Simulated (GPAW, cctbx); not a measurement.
# SnSe: what bonding does to one electron reflection, worked out

SnSe, Fm-3m (no. 225), a = 5.9936 Å, b = 5.9936 Å, c = 5.9936 Å, α = 90.00°, β = 90.00°, γ = 90.00°.

```csv
atom,mult.,x,y,z
Sn1,4,0,0,0
Se1,4,1/2,0,0
```

The structure was built from the rock-salt structure type, with a starting volume within about 10 % of a database entry's, and then relaxed; it need not be the stable form.

A DFT run (GPAW, PBE, 450 eV, 6×6×6 k-points, Fermi–Dirac width 0.05 eV) gives the static X-ray structure factor of 111 as 56.293 e for the conventional cell; superposed free atoms give 56.900 e. **Problem.** Find the Fourier component V of the crystal potential and the two-beam extinction distance at 300 kV in both cases, then the holographic phase shift per nanometre.

**1. Geometry**

The cell volume is Ω = 215.31 Å³ and d(111) = 3.4604 Å, so g = 1/d = 0.2890 Å⁻¹.

**2. The nuclei**

Electrons feel nuclei as well as electrons, so the nuclear charges are summed with the same phases.

Phase sums Σ exp(2πi h·x), turned so that the total is real and positive: Sn +4.000, Se -4.000. Then F_Z = 50 × (+4.000) + 34 × (-4.000) = 64.00 e. The electron term has the same sign for this reflection.

**3. Mott–Bethe**

Poisson's equation, term by term, gives V = (e/4πε₀)(F_Z − F)/(πΩg²), with e/4πε₀ = 14.3996 V Å.

The prefactor is 14.3996 × 3.4604²/(π × 215.31) = 0.25492 V per electron. Free atoms: (64.00 − 56.900) × 0.25492 = 1.810 V. Crystal: (64.00 − 56.293) × 0.25492 = 1.965 V. F changes by -1.07 % and V by +8.5 %: the same 0.61 e is measured against F_Z − F = 7.1 e in place of F = 56.9 e.

**4. Extinction distance**

In the two-beam case ξ = 1/(λU) with U = 2γm₀eV/h², that is ξ = 150.41 V Å²/(γλV).

At 300 kV, λ = 0.01969 Å and γ = 1.5871. Free atoms: ξ = 2660 Å. Crystal: ξ = 2450 Å. The thickness fringes go as sin²(πt/ξ), so the two patterns slip by a quarter of a period when t|1/ξ₁ − 1/ξ₀| = 1/4, at t ≈ 778 nm. Thermal motion, absorption and many-beam coupling, left out here, change a real pattern.

**5. Phase shift**

A slab run (normal [001], unrelaxed) gives a mean inner potential of 15.06 V; free atoms give 16.10 V. The phase shift is φ = C_E V₀ t, with C_E = (2π/λE)(E + m₀c²)/(E + 2m₀c²).

C_E = 6.526 × 10⁻³ rad/(V nm). The shift is 0.0983 rad/nm in the crystal and 0.1051 rad/nm for free atoms. A sample 50 nm thick gives φ = 4.91 rad; read with the free-atom value it would seem 46.8 nm thick.

**6. Answer**

V(111) is 1.96 V against 1.81 V, and ξ is 2450 against 2660 Å. The phase shift is 0.098 rad/nm, and free atoms would misjudge a thickness by -6 %. Limits: static atoms, two beams.

Wall times in the study that this comes from, which may hold more runs than are used here (SnSe), on shared hosts:

| program | run | level | atoms | k-mesh | cutoff | hardware | wall time |
| --- | --- | --- | --- | --- | --- | --- | --- |
| GPAW | relaxation | PBE | 2 | 4×4×4 | 570 eV | 4 MPI ranks of Arm Neoverse N1 | 12 s |
| GPAW | SCF and density | PBE | 2 | 6×6×6 | 450 eV | 4 MPI ranks of Arm Neoverse N1 | 7.6 s |
| cctbx | structure factors | – | – | – | – | 1 thread of Arm Neoverse N1 | 0.43 s |
| GPAW | slab of the crystal | PBE | – | 3×3×1 | 450 eV | 4 MPI ranks of Arm Neoverse N1 | 81 s |

Each time is that of one step. Some steps read the files of earlier runs, which need not all be listed here.

[Outputs are excerpts: Python notices, other lines and further rows are left out; steps that failed or that the build refused (PBEsol, TPSS) are not shown.]

[Logs are printed without paths, hosts, clocks, repeated set-up lines and the standing remarks that a program may print on its own settings, such as how far it seeks lower states.]
